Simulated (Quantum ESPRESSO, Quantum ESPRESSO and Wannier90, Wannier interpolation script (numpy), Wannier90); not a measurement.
## Turning the moments of 2H MnSe2 monolayer

The moments of 2H MnSe2 monolayer are set along different axes. Does the Hall vector follow them, and does its size change?

Program: Quantum ESPRESSO and Wannier90. Level of theory: PBE, plane waves, spinors with spin–orbit coupling; Wannier interpolation. Results are calculated unless marked as measured.

This is a report of a sequence of runs, with most program output left out.

### Step 1. The structure

The cell holds 3 atoms: 1 Mn and 2 Se. Cell: a = 3.300 Å, b = 3.300 Å, c = 16.350 Å, α = 90.0°, β = 90.0°, γ = 120.0°. own sheet built from covalent radii, 13 A of vacuum; start for a relaxation. Vacuum lies along c.

Structure file:

```cif
data_structure
_symmetry_space_group_name_H-M 'P 1'
_symmetry_Int_Tables_number 1
_cell_length_a 3.2997
_cell_length_b 3.2997
_cell_length_c 16.3500
_cell_angle_alpha 90.000
_cell_angle_beta 90.000
_cell_angle_gamma 120.000
_cell_volume 154.17
loop_
_atom_site_label
_atom_site_type_symbol
_atom_site_fract_x
_atom_site_fract_y
_atom_site_fract_z
_atom_site_occupancy
Mn1 Mn 0.00000 0.00000 0.50000 1
Se2 Se 0.33333 0.66667 0.60258 1
Se3 Se 0.33333 0.66667 0.39742 1
```

 

### Step 2. Coarse relaxation

The built sheet is only a guess, so atoms and in-plane cell are relaxed first, cheaply: no spin–orbit coupling and a coarse mesh. The height of the cell is held.

relax.in

```
&control
  calculation = 'vc-relax', prefix = 'w', outdir = './tmp', pseudo_dir = './pseudo', forc_conv_thr = 2e-03, etot_conv_thr = 1e-5, nstep = 45
/
&system
  ibrav = 0, nat = 3, ntyp = 2
  ecutwfc = 86
  occupations = 'smearing', smearing = 'fd', degauss = 0.003675
  nspin = 2
  starting_magnetization(1) = 0.400
/
&electrons
  conv_thr = 1e-09, mixing_beta = 0.4, electron_maxstep = 100
/
&ions
/
&cell
  cell_dofree = '2Dxy', press_conv_thr = 2.0
/
CELL_PARAMETERS angstrom
 3.2996600000 0.0000000000 0.0000000000
 -1.6498300000 2.8575890000 0.0000000000
 0.0000000000 0.0000000000 16.3500000000
ATOMIC_SPECIES
 Mn 1.0 Mn.upf
 Se 1.0 Se.upf
ATOMIC_POSITIONS crystal
 Mn 0.0000000000 0.0000000000 0.5000000000
 Se 0.3333333300 0.6666666700 0.6025848200
 Se 0.3333333300 0.6666666700 0.3974151800
K_POINTS automatic
 6 6 1 0 0 0
```

The run is started by

```bash
OMP_NUM_THREADS=1 mpirun -n 4 pw.x -nk 4 -in relax.in > relax.out
```

Wall time 9.9 min (4 MPI ranks of Arm Neoverse V1, shared host).

Over 14 geometries the lattice constant goes from 3.300 to 3.388 Å and the thickness between the outer atoms from 3.35 to 3.04 Å; the total force ends at 0.0064 eV/Å.

### Step 3. Relaxation

A finer mesh and a tighter force limit carry the relaxation on; a new start also renews the basis for the changed cell.

relax.in

```
&control
  calculation = 'vc-relax', prefix = 'w', outdir = './tmp', pseudo_dir = './pseudo', forc_conv_thr = 4e-04, etot_conv_thr = 1e-5, nstep = 45
/
&system
  ibrav = 0, nat = 3, ntyp = 2
  ecutwfc = 86
  occupations = 'smearing', smearing = 'fd', degauss = 0.003675
  nspin = 2
  starting_magnetization(1) = 0.400
/
&electrons
  conv_thr = 1e-09, mixing_beta = 0.4, electron_maxstep = 100
/
&ions
/
&cell
  cell_dofree = '2Dxy', press_conv_thr = 0.5
/
CELL_PARAMETERS angstrom
 3.3881897587 0.0000000000 0.0000000000
 -1.6940948794 2.9342584039 0.0000000000
 0.0000000000 0.0000000000 16.3500000000
ATOMIC_SPECIES
 Mn 1.0 Mn.upf
 Se 1.0 Se.upf
ATOMIC_POSITIONS crystal
 Mn 0.0000000000 0.0000000000 0.5000000000
 Se 0.3333333333 0.6666666667 0.5931076117
 Se 0.3333333333 0.6666666667 0.4068923883
K_POINTS automatic
 8 8 1 0 0 0
```

Wall time 8.3 min (4 MPI ranks); 33 min of CPU time.

Over 10 geometries the lattice constant goes from 3.388 to 3.354 Å and the thickness between the outer atoms from 3.04 to 3.04 Å; the total force ends at 7.0e-4 eV/Å.

### Step 4. Self-consistent run, Quantum ESPRESSO

Without spin–orbit coupling the anomalous Hall conductivity of a collinear magnet vanishes, so the run uses two-component states. It also sets the energy scale for the windows of the Wannier step. With the coupling on, the direction of the moments lowers the symmetry and decides which components may be finite.

Starting order: parallel moments, majority spin along (0.00, 0.00, 1.00).

scf.in

```
&control
  calculation = 'scf', prefix = 'w', outdir = './tmp', pseudo_dir = './pseudo'
/
&system
  ibrav = 0, nat = 3, ntyp = 2
  ecutwfc = 82
  occupations = 'smearing', smearing = 'fd', degauss = 0.003675
  nbnd = 59
  noncolin = .true., lspinorb = .true.
  starting_magnetization(1) = 0.400, angle1(1) = 0.0000, angle2(1) = 0.0000
/
&electrons
  conv_thr = 1e-09, mixing_beta = 0.4, mixing_mode = 'plain', electron_maxstep = 100
/
CELL_PARAMETERS angstrom
 3.35414873 0.00000000 0.00000000
 -1.67707437 2.90477801 0.00000000
 0.00000000 0.00000000 16.35000000
ATOMIC_SPECIES
 Mn 1.0 Mn.upf
 Se 1.0 Se.upf
ATOMIC_POSITIONS crystal
 Mn -0.00000000 -0.00000000 0.50000000
 Se 0.33333333 0.66666667 0.59297782
 Se 0.33333333 0.66666667 0.40702218
K_POINTS automatic
 7 7 1 0 0 0
```

The run is started by

```bash
OMP_NUM_THREADS=1 mpirun -n 4 pw.x -nk 4 -in scf.in > scf.out
```

Elapsed: 2.8 min, on 4 MPI ranks; 11 min of CPU time.

Read from the output:

```yaml
fermi_energy: 1.152 eV
magnetization: 0, 0, 2.26 μB
absolute_magnetization: 3.06 μB
```

The run ends ferromagnetic, in the typed pattern.

### Step 5. States on the Wannier mesh

This interface needs every point of a uniform mesh, without symmetry, and many empty states for the outer window.

nscf.in

```
&control
  calculation = 'nscf', prefix = 'w', outdir = './tmp', pseudo_dir = './pseudo', verbosity = 'low'
/
&system
  ibrav = 0, nat = 3, ntyp = 2
  ecutwfc = 82
  occupations = 'smearing', smearing = 'fd', degauss = 0.003675
  nbnd = 122
  noncolin = .true., lspinorb = .true.
  starting_magnetization(1) = 0.400, angle1(1) = 0.0000, angle2(1) = 0.0000
  nosym = .true., noinv = .true.
/
&electrons
  conv_thr = 1e-09, mixing_beta = 0.4, mixing_mode = 'plain', electron_maxstep = 100, diago_full_acc = .true.
/
CELL_PARAMETERS angstrom
 3.35414873 0.00000000 0.00000000
 -1.67707437 2.90477801 0.00000000
 0.00000000 0.00000000 16.35000000
ATOMIC_SPECIES
 Mn 1.0 Mn.upf
 Se 1.0 Se.upf
ATOMIC_POSITIONS crystal
 Mn -0.00000000 -0.00000000 0.50000000
 Se 0.33333333 0.66666667 0.59297782
 Se 0.33333333 0.66666667 0.40702218
K_POINTS crystal
25
 0.0000000000 0.0000000000 0.0000000000 0.04000000
 0.0000000000 0.2000000000 0.0000000000 0.04000000
 0.0000000000 0.4000000000 0.0000000000 0.04000000
 ... (the rest of the uniform mesh)
```

The run is started by

```bash
OMP_NUM_THREADS=1 mpirun -n 4 pw.x -nk 4 -in nscf.in > nscf.out
```

Elapsed: 10 min, on 4 MPI ranks.

### Step 6. The interface to Wannier90

Overlaps between neighbouring points give spreads and the position operator; the spin matrices serve the spin current.

pw2wan.in

```
&inputpp
  outdir = './tmp', prefix = 'w', seedname = 'w'
  write_mmn = .true., write_amn = .true., write_spn = .true., spn_formatted = .true.
/
```

The run is started by

```bash
OMP_NUM_THREADS=1 mpirun -n 4 pw2wannier90.x -in pw2wan.in > pw2wannier90.out
```

Elapsed: 60 s, on 4 MPI ranks.

### Step 7. Wannier90

The subspace is chosen for smoothness across the zone with the frozen states kept; with no localisation steps the functions are the projections of the trial orbitals on that subspace.

w.win

```
num_wann = 28
num_bands = 94
exclude_bands = 1-28
dis_win_max = 21.81
dis_froz_max = 4.15
dis_num_iter = 100
dis_conv_tol = 1e-7
dis_mix_ratio = 0.8
num_iter = 0
conv_tol = 1e-6
conv_window = 4
num_print_cycles = 50
guiding_centres = true
spinors = true
spn_formatted = true
write_u_matrices = true
begin projections
f=-0.000000,-0.000000,0.500000:s;d
f=0.333333,0.666667,0.592978:s;p
f=0.333333,0.666667,0.407022:s;p
end projections
begin unit_cell_cart
ang
 3.35414873 0.00000000 0.00000000
 -1.67707437 2.90477801 0.00000000
 0.00000000 0.00000000 16.35000000
end unit_cell_cart
begin atoms_frac
Mn -0.00000000 -0.00000000 0.50000000
Se 0.33333333 0.66666667 0.59297782
Se 0.33333333 0.66666667 0.40702218
end atoms_frac
mp_grid = 5 5 1
begin kpoints
 0.0000000000 0.0000000000 0.0000000000
 0.0000000000 0.2000000000 0.0000000000
 0.0000000000 0.4000000000 0.0000000000
 ... (the rest of the uniform mesh)
end kpoints
```

The run is started by

```bash
OMP_NUM_THREADS=1 mpirun -n 4 wannier90.x w > wannier90.out
```

This step gave:

```yaml
gauge_invariant_spread: 28.66 Å²
diagonal_spread: 0.03686 Å²
off_diagonal_spread: 10.34 Å²
total_spread: 39.04 Å²
```

Interpolated by postw90 (geninterp) along a path through the zone, the model misses the run's bands near the Fermi energy by 18 meV r.m.s. (62 meV at most).

### Step 8. Berry-phase sums

The Berry curvature peaks sharply where spin–orbit coupling splits states near the Fermi energy, so the sum is repeated on finer meshes, and a temperature smooths the occupation step.

A script takes Wannier90's subspace and gauge as they are, with no iterations of its own, and reads the exact spin matrices. Pairs of states closer than 0.02 eV are damped in the spin and orbital sums (the key broadening serves the optics alone). Meshes are rounded to multiples of the Wannier mesh, and the results are averaged over the point group, which imposes its zeros and equalities. The cell holds 16.4 Å along the normal, vacuum included. Logs give S/cm of that cell; tables and results give the sheet's conductance, and components with a current or field along the normal have no meaning. The axis is that of the majority spin, which the programs print as a positive magnetization.

berry.in

```
seed = w
model = wannier90
reduce_mesh = true
fermi_energy = 1.15171
temperature = 100
threads = 4
electrons = 19
moments = 0.000 -0.000 2.501  0.000 -0.000 -0.135  -0.000 0.000 -0.135
meshes = 55 55 1  120 120 1  180 180 1
outer_window = -13.93 21.81
frozen_window = -13.93 4.15
broadening = 0.1
plane = -0.5 -0.5 -0.0  1 0 0  0 1 0
plane_points = 61
node_window = 0.2
node_mesh = 14
```

The run is started by

```bash
python berry.py berry.in
```

It took 8.7 s on 4 threads; peak memory 0.19 GiB; 24 s of CPU time.

The model follows the run's bands within 1.5 eV of the Fermi energy to 18 meV r.m.s. and 62 meV at worst, inside the 50 and 400 meV that were set as limits.

On the meshes from coarse to fine the Hall conductance at 100 K reads -0.150, -0.148 and -0.148 e²/h. The last step changes it by under 1 %, so at the Fermi energy the sum has settled for this model.

On the meshes from coarse to fine the spin Hall component z:xy at 100 K reads 0.005, 0.005 and 0.005 (hbar/e) e²/h. The value is small.

T = 100 K, mesh [180, 180, 1]. Table of anomalous Hall conductivity, xy by shift of the Fermi energy, zero at the neutral filling:

shift of the Fermi energy (eV), anomalous Hall conductivity, xy (e²/h) and a bar from the least value:
```
    -1.50      -0.16 ##################
    -1.40       0.17 #######################
    -1.35       0.44 ##########################
    -1.25       0.62 #############################
    -1.20       0.26 ########################
    -1.10       0.01 #####################
    -1.00       0.04 #####################
    -0.95       0.05 #####################
    -0.85       0.05 #####################
    -0.75      -0.08 ####################
    -0.70      -0.10 ###################
    -0.60      -0.02 ####################
    -0.55       0.01 #####################
    -0.45       0.02 #####################
    -0.35       0.00 #####################
    -0.30      -0.01 ####################
    -0.20      -0.05 ####################
    -0.10      -0.10 ###################
    -0.05      -0.12 ###################
     0.00      -0.15 ###################
     0.05      -0.18 ##################
     0.10      -0.58 #############
     0.20      -0.39 ################
     0.30       0.72 ##############################
     0.35      -0.15 ###################
     0.45      -0.32 ################
     0.55      -0.34 ################
     0.60      -0.38 ################
     0.70      -0.45 ###############
     0.75      -0.49 ##############
     0.85      -0.58 #############
     0.95      -0.68 ############
     1.00      -0.74 ###########
     1.10      -0.87 #########
     1.20      -0.85 #########
     1.25      -0.34 ################
     1.35      -1.58 
     1.40      -0.64 ############
     1.50       0.29 ########################
```

T = 100 K, mesh [180, 180, 1]. Table of spin Hall conductivity, z:xy by shift of the Fermi energy, zero at the neutral filling:

shift of the Fermi energy (eV), spin Hall conductivity, z:xy ((hbar/e) e²/h) and a bar from the least value:
```
    -1.50      0.208 ##############
    -1.40      0.256 ###############
    -1.35      0.356 ###################
    -1.25      0.424 #####################
    -1.20      0.200 #############
    -1.10      0.009 #######
    -1.00     -0.005 ######
    -0.95     -0.011 ######
    -0.85     -0.018 ######
    -0.75      0.039 ########
    -0.70      0.054 #########
    -0.60      0.013 #######
    -0.55      0.005 #######
    -0.45      0.004 #######
    -0.35      0.012 #######
    -0.30      0.016 #######
    -0.20      0.014 #######
    -0.10      0.009 #######
    -0.05      0.008 #######
     0.00      0.005 #######
     0.05      0.011 #######
     0.10      0.064 #########
     0.20     -0.195 
     0.30     -0.146 ##
     0.35     -0.035 #####
     0.45      0.110 ##########
     0.55      0.184 #############
     0.60      0.201 ##############
     0.70      0.237 ###############
     0.75      0.256 ###############
     0.85      0.298 #################
     0.95      0.349 ###################
     1.00      0.374 ###################
     1.10      0.418 #####################
     1.20      0.419 #####################
     1.25      0.239 ###############
     1.35      0.430 #####################
     1.40      0.114 ###########
     1.50      0.683 ##############################
```

### Step 9. SCF on spinors, Quantum ESPRESSO

The moments are set along another axis, and the chain is run anew.

Starting order: parallel moments, majority spin along (1.00, 0.00, 0.00).

scf.in, as its differences from that of step 4:

```diff
@@ -9,3 +9,3 @@
   noncolin = .true., lspinorb = .true.
-  starting_magnetization(1) = 0.400, angle1(1) = 0.0000, angle2(1) = 0.0000
+  starting_magnetization(1) = 0.400, angle1(1) = 90.0000, angle2(1) = 0.0000
 /
```

The run is started by

```bash
OMP_NUM_THREADS=1 mpirun -n 4 pw.x -nk 4 -in scf.in > scf.out
```

Wall time 3.4 min (4 MPI ranks); 14 min of CPU time.

Numbers from this step:

- Fermi energy: 1.154 eV
- magnetization: 2.3, 0, 0 μB
- absolute magnetization: 3.09 μB

The run ends ferromagnetic, in the typed pattern.

### Step 10. Wannier90

Wannier90 is run for this member, with no localisation steps.

w.win is that of step 7.

The run is started by

```bash
OMP_NUM_THREADS=1 mpirun -n 4 wannier90.x w > wannier90.out
```

Wannier90's subspace iteration was stopped at its cap, which is common practice; the check of the interpolation is the first test of the model.

Read from the output:

| Quantity | Value |
| --- | --- |
| gauge-invariant spread | 28.64 Å² |
| diagonal spread | 0.03564 Å² |
| off-diagonal spread | 10.38 Å² |
| total spread | 39.06 Å² |

Interpolated by postw90 (geninterp) along a path through the zone, the model misses the run's bands near the Fermi energy by 18 meV r.m.s. (64 meV at most).

### Step 11. Interpolation on dense meshes

The same sums are made on Wannier90's model.

berry.in

```
seed = w
model = wannier90
reduce_mesh = true
fermi_energy = 1.15375
temperature = 100
threads = 4
electrons = 19
moments = 2.530 -0.000 0.000  -0.133 0.000 -0.000  -0.133 0.000 0.000
meshes = 55 55 1  120 120 1  180 180 1
outer_window = -13.92 21.81
frozen_window = -13.92 4.15
broadening = 0.1
plane = -0.5 -0.5 -0.0  1 0 0  0 1 0
plane_points = 61
node_window = 0.2
node_mesh = 14
```

The run is started by

```bash
python berry.py berry.in
```

The job ended after 11 s (4 threads; peak memory 0.19 GiB; 31 s of CPU time).

The model follows the run's bands within 1.5 eV of the Fermi energy to 18 meV r.m.s. and 64 meV at worst, inside the 50 and 400 meV that were set as limits.

The magnetic point group allows no Hall current in the plane, so the Hall and Nernst sums vanish at every filling.

### Step 12. Trends

| run | Hall conductance, xy (e²/h) | miss along the path near the Fermi energy, r.m.s. (eV) |
| --- | --- | --- |
| spin along (0.00, 0.00, 1.00) | -0.148 | 0.0178 |
| spin along (1.00, 0.00, 0.00) | 0 | 0.0181 |

### Step 13. Outcome

| Quantity | Value |
| --- | --- |
| Hall conductance, xy, spin along (0.00, 0.00, 1.00) | -0.148 e²/h |
| Hall conductance, xy, spin along (1.00, 0.00, 0.00) | 0 e²/h |

The sheet's Hall conductance is -0.148 e²/h with the spin along the normal and 0 e²/h with it in the plane, where the symmetry of this direction forbids it at every filling. The free energy is lowest for spin along (1.00, 0.00, 0.00), by 1.8 meV a cell; on these meshes that difference is a rough guide at best. Only the intrinsic part is computed; wherever there are carriers, scattering adds side-jump and skew parts of either sign. The typed magnetic state was kept; it was not shown to be the lowest, and a real sample may order otherwise.

[Logs and program files are shortened in this print: banners, set-up blocks, solver, clock and traceback lines can be left out without a mark of their own.]

[Logs are printed without paths, hosts, clocks, repeated set-up lines and the standing remarks that a program may print on its own settings, such as how far it seeks lower states.]

[Hosts, paths, dates, database ids (printed as entryN), source tags and the programs' standing remarks are cut or masked in the printed files.]

[Where a cell is said to come from a database of computed structures, the database is the Materials Project.]

[Lattice constants of own cells that a recipe calls measured were typed without a cited source.]

[This study's Quantum ESPRESSO runs used version 7.5.]
